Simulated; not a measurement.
Computed results, one entry a study.

## A hypothetical structure for CaPd2N2

Symmetry: I4/mmm, No. 139, tetragonal system. The conventional cell has a = 3.766 Å, b = 3.766 Å, c = 9.977 Å, α = 90.00°, β = 90.00°, γ = 90.00°. Pd has 4 N at 2.66 Å and 4 Pd at 2.66 Å nearest. Nearest to Ca lie 8 N at 2.73 Å. N has 1 N at 1.23 Å and 4 Pd at 2.66 Å and 4 Ca at 2.73 Å nearest. Farther neighbours and most contacts between anions are not listed.

| Item | Value |
| --- | --- |
| method | DFT, r2SCAN, plane-wave PAW, files of the set soft_1, scalar-relativistic, no spin, cell and ions relaxed at zero pressure; PAW set soft_1 (and 1 further level or step) |
| program | unnamed code |
| settings of one run | cutoff 500 eV, 9×9×9 k-mesh, Fermi-Dirac occupations, smearing width 0.05 eV, PAW set soft 1 |
| cost | 2 runs, 83 s in all on 4 threads of Intel Xeon 6975P-C (Granite Rapids), shared host (the runs of this entry) |
| notes | Bands cross the Fermi level, so it is a metal or semimetal at this level. The runs have no spin, and magnetism wasn’t tested. |
| space group, relaxed | I4/mmm |
| conventional cell | a = 3.766, b = 3.766, c = 9.977 Å; α = 90.0°, β = 90.0°, γ = 90.0° |
| volume per atom | 14.15 Å³ (guess 14.90) |

CaPd2N2 relaxes to I4/mmm with a = 3.766, b = 3.766 and c = 9.977 Å. The guessed volume was 5 % too large.

[Hosts, paths, dates, database ids (printed as entryN), source tags and the programs' standing remarks are cut or masked in the printed files.]
